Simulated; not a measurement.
# Fluorite-type ZrO2, displaced supercell (96 atoms): a short ab initio trajectory

How do the atoms of fluorite-type ZrO2, displaced supercell (96 atoms) move, and what local order do they keep?

Calculated with an electronic-structure code; Kohn-Sham DFT, PBEsol, PAW (set soft_2), plane waves.

### Step 1. Set-up

The cell holds 96 atoms: 32 Zr and 64 O. Its edges and angles: a = 10.140 Å, b = 10.140 Å, c = 10.140 Å, α = 90.0°, β = 90.0°, γ = 90.0°. It derives from ZrO2 (fluorite-type), repeated 2×2×2. Fluorite-type ZrO2 (a = 5.07 Å), 2 x 2 x 2 conventional cells; every coordinate displaced by a Gaussian of 0.09 Å.

What the set-up can't give: Only the Γ point is sampled, in a cell whose shortest periodic width is 10 Å.

### Step 2. Single point at the start

The forces at the start show how far the geometry lies from a minimum of this functional.

Contents of input.yaml:

```yaml
crystal:
  lattice:
    - [10.14, 0.0, 0.0]
    - [0.0, 10.14, 0.0]
    - [0.0, 0.0, 10.14]
  atoms:
    - { symbol: Zr, position: [0.00108, 0.01155, 0.00548] }
    - { symbol: O, position: [0.13218, 0.12372, 0.11893] }
    - { symbol: O, position: [0.38007, 0.37397, 0.37561] }
    - { symbol: Zr, position: [0.98575, 0.24968, 0.24693] }
    - { symbol: O, position: [0.10918, 0.36963, 0.36991] }
    - { symbol: O, position: [0.39033, 0.11862, 0.12613] }
    - { symbol: Zr, position: [0.23213, 0.00631, 0.26489] }
    - { symbol: O, position: [0.37596, 0.12697, 0.36677] }
    - { symbol: O, position: [0.13065, 0.37559, 0.12799] }
    - { symbol: Zr, position: [0.25489, 0.24047, 0.00208] }
    - { symbol: O, position: [0.37568, 0.37839, 0.10582] }
    - { symbol: O, position: [0.12477, 0.12594, 0.36726] }
    - { symbol: Zr, position: [0.00264, 0.00345, 0.51128] }
    - { symbol: O, position: [0.10549, 0.1234, 0.61346] }
    - { symbol: O, position: [0.37949, 0.38257, 0.88356] }
    - { symbol: Zr, position: [0.9963, 0.24402, 0.74312] }
    - { symbol: O, position: [0.12995, 0.37939, 0.87818] }
    - { symbol: O, position: [0.39155, 0.12199, 0.63368] }
    - { symbol: Zr, position: [0.24683, 0.9998, 0.74948] }
    - { symbol: O, position: [0.38569, 0.1211, 0.88277] }
    - { symbol: O, position: [0.12494, 0.36319, 0.63623] }
    - { symbol: Zr, position: [0.22687, 0.23696, 0.50547] }
    - { symbol: O, position: [0.39022, 0.36124, 0.62527] }
    - { symbol: O, position: [0.12952, 0.11552, 0.89449] }
    - { symbol: Zr, position: [0.01002, 0.50803, 0.99398] }
    - { symbol: O, position: [0.13165, 0.62865, 0.12528] }
    - { symbol: O, position: [0.37273, 0.88096, 0.36968] }
    - { symbol: Zr, position: [0.00626, 0.76179, 0.25565] }
    - { symbol: O, position: [0.11191, 0.87917, 0.37384] }
    - { symbol: O, position: [0.37779, 0.62949, 0.11973] }
    - { symbol: Zr, position: [0.2521, 0.51121, 0.23987] }
    - { symbol: O, position: [0.36568, 0.6233, 0.37722] }
    - { symbol: O, position: [0.11851, 0.8832, 0.13574] }
    - { symbol: Zr, position: [0.247, 0.75434, 0.99835] }
    - { symbol: O, position: [0.36365, 0.86728, 0.1401] }
    - { symbol: O, position: [0.1234, 0.63489, 0.36157] }
    - { symbol: Zr, position: [0.0055, 0.49017, 0.50171] }
    - { symbol: O, position: [0.12539, 0.63503, 0.63378] }
    - { symbol: O, position: [0.37849, 0.87912, 0.86793] }
    - { symbol: Zr, position: [0.99865, 0.73601, 0.76109] }
    - { symbol: O, position: [0.11955, 0.8779, 0.89329] }
    - { symbol: O, position: [0.37701, 0.62251, 0.64142] }
    - { symbol: Zr, position: [0.24545, 0.49302, 0.73715] }
    - { symbol: O, position: [0.38423, 0.6352, 0.86666] }
    - { symbol: O, position: [0.12845, 0.86905, 0.6176] }
    - { symbol: Zr, position: [0.24631, 0.76831, 0.50589] }
    - { symbol: O, position: [0.36792, 0.87375, 0.63092] }
    - { symbol: O, position: [0.10589, 0.6167, 0.8789] }
    - { symbol: Zr, position: [0.50657, 0.99583, 0.99751] }
    - { symbol: O, position: [0.63573, 0.11638, 0.13591] }
    - { symbol: O, position: [0.8739, 0.37521, 0.37468] }
    - { symbol: Zr, position: [0.50417, 0.24927, 0.25109] }
    - { symbol: O, position: [0.61997, 0.36346, 0.37164] }
    - { symbol: O, position: [0.8618, 0.11517, 0.09741] }
    - { symbol: Zr, position: [0.74817, 0.99595, 0.23869] }
    - { symbol: O, position: [0.87954, 0.12362, 0.38655] }
    - { symbol: O, position: [0.61511, 0.37097, 0.12009] }
    - { symbol: Zr, position: [0.73872, 0.26717, 0.99807] }
    - { symbol: O, position: [0.88515, 0.37128, 0.12989] }
    - { symbol: O, position: [0.63016, 0.10894, 0.39174] }
    - { symbol: Zr, position: [0.50298, 0.9843, 0.51737] }
    - { symbol: O, position: [0.62689, 0.12502, 0.61897] }
    - { symbol: O, position: [0.89272, 0.37453, 0.87438] }
    - { symbol: Zr, position: [0.50157, 0.24309, 0.74802] }
    - { symbol: O, position: [0.61406, 0.38704, 0.87368] }
    - { symbol: O, position: [0.88502, 0.12146, 0.61592] }
    - { symbol: Zr, position: [0.75683, 0.0046, 0.74762] }
    - { symbol: O, position: [0.86534, 0.12655, 0.87348] }
    - { symbol: O, position: [0.63314, 0.38167, 0.63813] }
    - { symbol: Zr, position: [0.74761, 0.25244, 0.51679] }
    - { symbol: O, position: [0.85812, 0.3789, 0.63162] }
    - { symbol: O, position: [0.62718, 0.10944, 0.86618] }
    - { symbol: Zr, position: [0.48488, 0.49072, 0.00215] }
    - { symbol: O, position: [0.61751, 0.64255, 0.14843] }
    - { symbol: O, position: [0.86645, 0.8757, 0.38836] }
    - { symbol: Zr, position: [0.50357, 0.75798, 0.24647] }
    - { symbol: O, position: [0.61349, 0.87054, 0.38167] }
    - { symbol: O, position: [0.88581, 0.6231, 0.14349] }
    [... 12 atom lines left out ...]
    - { symbol: Zr, position: [0.75284, 0.51639, 0.74308] }
    - { symbol: O, position: [0.86311, 0.64255, 0.88025] }
    - { symbol: O, position: [0.62905, 0.87845, 0.62334] }
    - { symbol: Zr, position: [0.75429, 0.7335, 0.51243] }
    - { symbol: O, position: [0.87744, 0.86482, 0.61443] }
    - { symbol: O, position: [0.61146, 0.6274, 0.86638] }
kpoints:
  mp_grid: { grid: [1, 1, 1] }
hamiltonian:
  xc: pbesol
scf:
  occupations: { method: fermi_dirac, width: 0.078 }
output:
  forces: true
```

On the command line:

```console
dft run input.yaml --threads 4 --pin off --max-ram 8192MiB --backend cpu --events-out ev --progress --plain --runs-dir out
```

Numbers of over 12 decimals in the logs are rounded to 6 here.

The program printed:

```text
Engine: dft, aarch64-unknown-linux-gnu
Pseudopotentials: kind: paw
Pseudopotential: Zr, paw, valence charge 12, recommended cutoff 420 eV (normal), Zr.paw
Pseudopotential: O, paw, valence charge 6, recommended cutoff 420 eV (normal), O.paw
Functional definition: PBEsol
  exchange = pbesol_x
  correlation = pbesol_c
Crystal: 96 atoms, lattice volume = 1042.591 Å³
Basis set: ecut = 420 eV, 20341 PW (Γ), exchange–correlation on 144×144×144 points (8 copies of the dense FFT grid, shifted against one another)
Bands: 480, of which v1, the nominal top of the filled ones, is band 384 counted from 1 (383 counted from 0)
Symmetry: 1 space group operations
Space group: P1 (ITA 1), of the structure as read, at distance tolerance 1.0e-4 Å
k-points: 1
Non-local potential: Zr, projectors of the file, l = 0: 3, l = 1: 2, l = 2: 2, l = 3: 2
Non-local potential: O, projectors of the file, l = 0: 2, l = 1: 2, l = 2: 1
PAW form: soft (Blöchl's): semilocal exchange-correlation on the pseudo side does not see the compensation charge
PAW frozen core: Zr, regenerated for the run's functional, and the local potential with it (the file was generated under x = pbe(κ = 0.804, μ = 0.219515), c = pbe(β = 0.066725))
PAW frozen core: O, regenerated for the run's functional, and the local potential with it (the file was generated under x = pbe(κ = 0.804, μ = 0.219515), c = pbe(β = 0.066725))
PAW one-centre angular grid: Zr, 590 points (default); XC on 64 Gauss nodes
PAW one-centre angular grid: O, 110 points (default); XC on 64 Gauss nodes
Initial density: superposition of atomic densities (neutral atoms: chi_scale 0, normalization atom), corrected by the library's trained network
Initial wavefunctions: pseudopotential atomic-orbital guess
Functional: x = pbesol(κ = 0.804, μ = 0.123457), c = pbesol(β = 0.046)
SCF iter   1: F=—  HF=-168159.792668 eV  |F-HF|=—  |Δ(HF+E_count)|=         —  Δρ=1.40e-2  dr2=1.63e0  ethr=1.77e-3  ⟨swp⟩=5.0  Hψ=1773  notcnv=0  defer=30
preconditioner: auto → Resta (q_TF=auto, 2.593 Å⁻¹)  ε∞=4.4  [insulator: Δε(μ)=1.978 eV  Ē_g=16.456 eV  σ=0.078 eV  W_gap=1.00  n_scr=304 (ndim 8)  ℏωp=30.5 eV  f_vac=0.021  D(μ)=0.00/eV (n_scr^D=0)  ε∞_Penn≈4.4]
SCF iter   2: F=—  HF=-168159.394421 eV  |F-HF|=—  |Δ(HF+E_count)|=   3.98e-1  Δρ=3.34e-3  dr2=1.07e-1  ethr=2.13e-4  ⟨swp⟩=2.0  Hψ=840  notcnv=0  defer=61
SCF iter   3: F=—  HF=-168159.375062 eV  |F-HF|=—  |Δ(HF+E_count)|=   1.94e-2  Δρ=1.63e-3  dr2=2.50e-2  ethr=1.39e-5  ⟨swp⟩=2.0  Hψ=610  notcnv=0  defer=26
automatic band count: iteration 3 solves 445 bands in place of 480: the levels show a gap, and the empty bands left out lie too high to hold charge; the band table lists the bands solved (type scf.n_extra_bands for more)
SCF iter   4: F=—  HF=-168159.371578 eV  |F-HF|=—  |Δ(HF+E_count)|=   3.48e-3  Δρ=6.44e-4  dr2=4.35e-3  ethr=3.25e-6  ⟨swp⟩=2.0  Hψ=679  notcnv=0  defer=26
SCF iter   5: F=—  HF=-168159.371038 eV  |F-HF|=—  |Δ(HF+E_count)|=   5.40e-4  Δρ=2.07e-4  dr2=4.57e-4  ethr=5.66e-7  ⟨swp⟩=2.0  Hψ=675  notcnv=0  defer=26
SCF iter   6: F=—  HF=-168159.371064 eV  |F-HF|=—  |Δ(HF+E_count)|=   2.59e-5  Δρ=6.14e-5  dr2=4.36e-5  ethr=5.95e-8  ⟨swp⟩=2.0  Hψ=658  notcnv=0  defer=26
SCF iter   7: F=—  HF=-168159.373713 eV  |F-HF|=—  |Δ(HF+E_count)|=   2.65e-3  Δρ=4.42e-5  dr2=1.78e-5  ethr=5.67e-9  ⟨swp⟩=2.0  Hψ=701  notcnv=0  defer=26
SCF iter   8: F=—  HF=-168159.373714 eV  |F-HF|=—  |Δ(HF+E_count)|=   1.50e-7  Δρ=1.18e-5  dr2=1.14e-6  ethr=2.32e-9  ⟨swp⟩=2.0  Hψ=675  notcnv=0  defer=26
SCF iter   9: F=—  HF=-168159.373715 eV  |F-HF|=—  |Δ(HF+E_count)|=   1.02e-6  Δρ=5.01e-6  dr2=2.33e-7  ethr=1.49e-10  ⟨swp⟩=2.0  Hψ=632  notcnv=0  defer=26
SCF iter  10: F=-168159.373715 eV  HF=-168159.373715 eV  |F-HF|=7.57e-10  |Δ(HF+E_count)|=   8.82e-9  Δρ=1.63e-6  dr2=2.24e-8  ethr=1.30e-11  ⟨swp⟩=4.0  Hψ=1376  notcnv=0
SCF 1 converged in 10 iterations: F = -168159.373715 eV  dr2 = 2.24e-8
  greatest PAW one-centre occupation: 0.996 electrons in one spin orbital (limit 2), on the Zr atom at site 75 (counted from 0), in its partial waves of l = 0
SCF converged after 10 iterations
Free energy (F): -168159.373715 eV
Harris-Foulkes:  -168159.373715 eV  (|F-HF|=7.57e-10)
Internal energy: -168159.373680 eV  (E = F + TS)
E sigma→0 (E₀):  -168159.373697 eV
Entropy (-TS):   -0.000034 eV (-0.000 meV/atom)
Fermi energy:    13.933696 eV
--- Per-component energies (eV) ---
  E_band       = -1881.640182
  E_kinetic    = 22051.128421
  E_local      = -36983.188801  (includes V_loc(G=0)·N_el)
  E_nonlocal   = 5562.844493
  E_hartree    = 12269.000666
  E_xc         = -9895.661821
  E_vxc        = -12204.675460  (∫ρ·V_xc dr)
  E_paw        = -102519.407147  (= ΣΔE_a)
  E_vpaw       = -4845.908859  (= ΣTr[D̂ρ^β])
  E_aug_tail   = 0.159258  (compensation charges beyond the density's cutoff)
  E_ewald      = -58651.810229
  E_core_change = 7.561480  (= ΣΔE_core)
  E_smearing   = -0.000034  (= −TS)
  E_closure    = -0.000000  (closes the sum)
  Σ components = -168159.373715   (vs F -168159.373715, Δ=0.00e0)
--- Forces (eV/Å), atoms counted from 1 ---
  atom   1  Zr    -0.56811828    -2.16624404    -0.00759420
  atom   2  O     -0.93771505     0.74004642     1.73959866
  atom   3  O     -1.30284001     0.42314692    -0.56096909
  atom   4  Zr     0.70702457    -0.05400944     0.48797540
  atom   5  O      1.12571453     0.26996140     2.38683409
  atom   6  O     -1.05525863     0.95164378    -0.49664231
  atom   7  Zr     4.52772276    -1.74310084    -2.73033701
  atom   8  O     -1.41927252     0.27208676     1.74423012
  atom   9  O     -0.45898882    -0.05338380    -0.18723489
  atom  10  Zr     0.88635582     1.18304024     0.82722440
  atom  11  O     -1.44647877    -1.66248647     3.88772496
  atom  12  O     -1.02176623     1.02936047     2.20876141
  atom  13  Zr    -4.00961718    -4.47709633    -4.55580975
  atom  14  O      4.10478546     0.88556863     3.00591297
[...]
atom  95  O      0.67400858     1.09071985     2.28030730
  atom  96  O      2.57238227     0.61179025     0.18404149
  max |Σ_I F_I| component: 1.05e-5 eV/Å
```

The job ended after 17 s (4 threads of Arm Neoverse V2, shared host; peak memory 1.6 GiB).

Numbers from this run:

```
free energy            : -168159.3737 eV
free energy per atom   : -1751.6601 eV/atom
SCF cycles             : 10
r.m.s. force component : 1.907 eV/Å
longest force          : 7.542 eV/Å
Fermi energy           : 13.93 eV
```

The r.m.s. force component of 1.9 eV/Å sets the starting point.

Length of the force by element:

| element | coordination | atoms | mean length of the force (eV/Å) | spread | least | most |
| --- | --- | --- | --- | --- | --- | --- |
| O | all | 64 | 2.63 | 1.30 | 0.431 | 7.21 |
| Zr | all | 32 | 3.54 | 1.72 | 0.636 | 7.54 |

(Part 1 of 3 ends here.)

[Logs are printed without paths, hosts, clocks, repeated set-up lines and the standing remarks that a program may print on its own settings, such as how far it seeks lower states.]

[Hosts, paths, dates, database ids (printed as entryN), source tags and the programs' standing remarks are cut or masked in the printed files.]
